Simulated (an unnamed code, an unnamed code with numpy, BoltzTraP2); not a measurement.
# Strain and the band edges of RbNaF2 (invented, alpha-NaFeO2 type), part 2 of 2

Wanted: volume and shear deformation potentials of RbNaF2 (invented, alpha-NaFeO2 type), with elastic constants from the same runs. The cell was relaxed beforehand at this level; its volume lies 11.7 % under that of the starting entry.

unnamed code; DFT LDA, scalar-relativistic, plane waves, PAW.

So far. Step 5 (Strained cell: uniform, -0.5 %): The pressure is 0.70 GPa.

### 8. Strained cell: along z, +0.5 %

A stretch along z gives the potentials and stresses for that axis.

The cell differs from the one that the last finished run ended in (a 6.235 → 6.265 Å, b 6.235 → 6.265 Å, c 6.237 → 6.265 Å).

input.yaml

```yaml
crystal:
  lattice:
    - [1.7425661813, 1.0060712178, 5.9329573157]
    - [-1.7425661813, 1.0060712178, 5.9329573157]
    - [0.0, -2.0121419438, 5.9329574]
  atoms:
    - { symbol: Na, position: [1.0, 0.0, 0.0] }
    - { symbol: Rb, position: [0.5, 0.5, 0.5] }
    - { symbol: F, position: [0.2653716155, 0.2653716155, 0.2653716155] }
    - { symbol: F, position: [0.7346283845, 0.7346283845, 0.7346283845] }
kpoints:
  mp_grid: { grid: [6, 6, 6] }
hamiltonian:
  xc: lda
scf:
  occupations: { method: gaussian, width: 0.01 }
  n_extra_bands: 7
output:
  forces: true
  stress: true
  eigenvalues: true
  eigenstates: { kpoints: [[0.0, 0.0, 0.0], [0.0, 0.0, 0.0]] }
  write_potential: true
  volumetric_format: npy
relax:
  adjacent_minimum: "off"
  f_tol: 0.002
  max_steps: 30
```

Command:

```console
$ dft run input.yaml --threads 2 --pin off --max-ram 5120MiB --backend cpu --events-out ev --progress --plain --runs-dir out
```

Numbers of over 12 decimals in the logs are rounded to 6 here.

Output:

```text
[...]
Crystal: 4 atoms, lattice volume = 62.408 Å³
Basis set: ecut = 420 eV, 1225 PW (Γ), FFT grids on a1−a2, a2, −a2+a3
Bands: 23, of which v1, the nominal top of the filled ones, is band 16 counted from 1 (15 counted from 0)
Symmetry: 12 space group operations
[...]
k-points: 32 of 216
[...]
--- Relaxed structure (3 steps of the walk, 3 accepted, 0 SCFs on fresh bases) ---
  F+E_penalty+E_count = -6229.99423671 eV   max|allowed force component| = 2.446e-4 eV/Å
  atoms:
    - { symbol: Na, position: [1.0, 5.551115123125783e-17, 0.0] }
    - { symbol: Rb, position: [0.500000, 0.500000, 0.500000] }
    - { symbol: F, position: [0.265225, 0.265225, 0.265225] }
    - { symbol: F, position: [0.734775, 0.734775, 0.734775] }
[key lines of the parts left out:]
SCF converged after 2 iterations
Free energy (F): -6229.994237 eV
Fermi energy:    5.214140 eV
P = ⅓ Tr σ = -0.2386 GPa (-2.386 kbar)
```

Wall time 1.4 s (2 threads of AMD EPYC 9R45, shared host); peak memory 0.4 GiB.

From the run's Fermi level; bands 1 to 16 are filled. Levels at the listed points:

```csv
k1,k2,k3,band 14 (eV),band 15 (eV),band 16 (eV),band 17 (eV),band 18 (eV),band 19 (eV)
0,0,0,-3.101,-3.101,-2.937,2.937,5.307,7.616
0,0,0,-3.101,-3.101,-2.937,2.937,5.307,7.616
```

### 9. Strained cell: along z, -0.5 %

The opposite sign, so that central differences cancel the even orders.

The cell differs from the one that the last finished run ended in (a 6.265 → 6.209 Å, b 6.265 → 6.209 Å, c 6.265 → 6.209 Å, α 32.3 → 32.6°, β 32.3 → 32.6°, γ 32.3 → 32.6°).

Edit input.yaml of step 8 so:

```diff
@@ -2,5 +2,5 @@
   lattice:
-    - [1.7425661813, 1.0060712178, 5.9329573157]
-    - [-1.7425661813, 1.0060712178, 5.9329573157]
-    - [0.0, -2.0121419438, 5.9329574]
+    - [1.7425661813, 1.0060712178, 5.8739229146]
+    - [-1.7425661813, 1.0060712178, 5.8739229146]
+    - [0.0, -2.0121419438, 5.873922998]
   atoms:
```

Output:

```text
[...]
Crystal: 4 atoms, lattice volume = 61.787 Å³
Basis set: ecut = 420 eV, 1219 PW (Γ), FFT grids on a1−a2, a2, −a2+a3
Bands: 23, of which v1, the nominal top of the filled ones, is band 16 counted from 1 (15 counted from 0)
Symmetry: 12 space group operations
[...]
k-points: 32 of 216
[...]
--- Relaxed structure (3 steps of the walk, 3 accepted, 0 SCFs on fresh bases) ---
  F+E_penalty+E_count = -6229.99434933 eV   max|allowed force component| = 1.797e-4 eV/Å
  atoms:
    - { symbol: Na, position: [1.0, 0.0, 5.551115123125783e-17] }
    - { symbol: Rb, position: [0.5, 0.5, 0.5] }
    - { symbol: F, position: [0.265517, 0.265517, 0.265517] }
    - { symbol: F, position: [0.734483, 0.734483, 0.734483] }
[key lines of the parts left out:]
SCF converged after 2 iterations
Free energy (F): -6229.994349 eV
Fermi energy:    5.333663 eV
P = ⅓ Tr σ = 0.2453 GPa (2.453 kbar)
```

Run time: 1.4 s. Hardware: 2 threads; peak memory 0.4 GiB.

From the run's Fermi level; bands 1 to 16 are filled. Levels at the listed points:

| k1 | k2 | k3 | band 14 (eV) | band 15 (eV) | band 16 (eV) | band 17 (eV) | band 18 (eV) | band 19 (eV) |
| --- | --- | --- | --- | --- | --- | --- | --- | --- |
| 0 | 0 | 0 | -3.139 | -3.139 | -2.956 | 2.956 | 5.343 | 7.668 |
| 0 | 0 | 0 | -3.139 | -3.139 | -2.956 | 2.956 | 5.343 | 7.668 |

### 10. Deformation potentials

Levels of different cells share no zero. Differences between bands need none; single edges are taken against a deep semicore band.

This step: DFT LDA, scalar-relativistic, plane waves, PAW (unnamed code with numpy post-processing).

This step gave:

```yaml
modulus_for_uniform_scaling_voigt: 44.9 GPa
conduction_volume_potential: -1.396 eV, from the deepest semicore band
valence_volume_potential: 3.082 eV, from the deepest semicore band
longitudinal_constants: 67.3, 67.3, 78.1 GPa, along x, y and z of the run's Cartesian frame, ions relaxed
effective_acoustic_potentials: 2.11, 3.06 eV, electrons and holes, as the scattering model takes them: the volume part, with a shear part where a uniaxial potential or b and d were obtained; below cubic symmetry the r.m.s. over the strain directions that were run, each counted once
bulk_modulus: 44.4 GPa
volume_deformation_potential_of_the_gap: -4.479 eV, dE_gap/dlnV
pressure_coefficient_of_the_gap: 102.5 meV/GPa
```

Central differences at +-0.005; hydro per unit volume strain; mean over a degenerate set; potential at the nuclei: smooth potential under a Gaussian of 0.2 Å, mean over atoms; neither reference gives absolute potentials. Deformation, by row:

| strain | band | point | kx (Å⁻¹) | ky (Å⁻¹) | kz (Å⁻¹) | dE/d(strain), from the electrostatic potential at the nuclei (eV) | the same from the deepest semicore band (eV) | lowest branch less the mean (eV) | highest branch less the mean (eV) |
| --- | --- | --- | --- | --- | --- | --- | --- | --- | --- |
| hydro | conduction | Γ | 0 | 0 | 0 | - | -1.396 | - | - |
| hydro | valence | Γ | 0 | 0 | 0 | - | 3.082 | - | - |
| xx | conduction | Γ | 0 | 0 | 0 | - | -0.453 | - | - |
| xx | valence | Γ | 0 | 0 | 0 | - | 4.213 | - | - |
| zz | conduction | Γ | 0 | 0 | 0 | - | -2.954 | - | - |
| zz | valence | Γ | 0 | 0 | 0 | - | 0.963 | - | - |

One per cent more volume, by uniform scaling, moves the gap of 5.89 eV by -45 meV.

### 11. Outcome

```yaml
modulus_for_uniform_scaling_voigt: 44.9 GPa
conduction_volume_potential: -1.396 eV, from the deepest semicore band
valence_volume_potential: 3.082 eV, from the deepest semicore band
longitudinal_constants: 67.3, 67.3, 78.1 GPa, along x, y and z of the run's Cartesian frame, ions relaxed
effective_acoustic_potentials: 2.11, 3.06 eV, electrons and holes, as the scattering model takes them: the volume part, with a shear part where a uniaxial potential or b and d were obtained; below cubic symmetry the r.m.s. over the strain directions that were run, each counted once
bulk_modulus: 44.4 GPa
volume_deformation_potential_of_the_gap: -4.479 eV, dE_gap/dlnV
pressure_coefficient_of_the_gap: 102.5 meV/GPa
```

What this shows: The gap changes by -4.48 eV per unit of uniform volume strain, and by 102 meV per GPa of hydrostatic pressure. Uniform shrinking of the cell opens the gap. Differences between bands need no reference. Shifts of a single edge depend on the reference, and the one used here is not absolute. Spin–orbit coupling is left out, which can shift and split bands of the heavier elements. The structure was built on a prototype and is not known to exist; its stability against other structures was not tested. Heavy hole masses rest on level differences of a few meV, which the changing plane-wave count disturbs at this cutoff; they can be off by a quarter.

[Launcher and loader lines and one remark on files are left out of these logs.]

[Logs are printed without paths, hosts, clocks, repeated set-up lines and the standing remarks that a program may print on its own settings, such as how far it seeks lower states.]

[Hosts, paths, dates, database ids (printed as entryN), source tags and the programs' standing remarks are cut or masked in the printed files.]
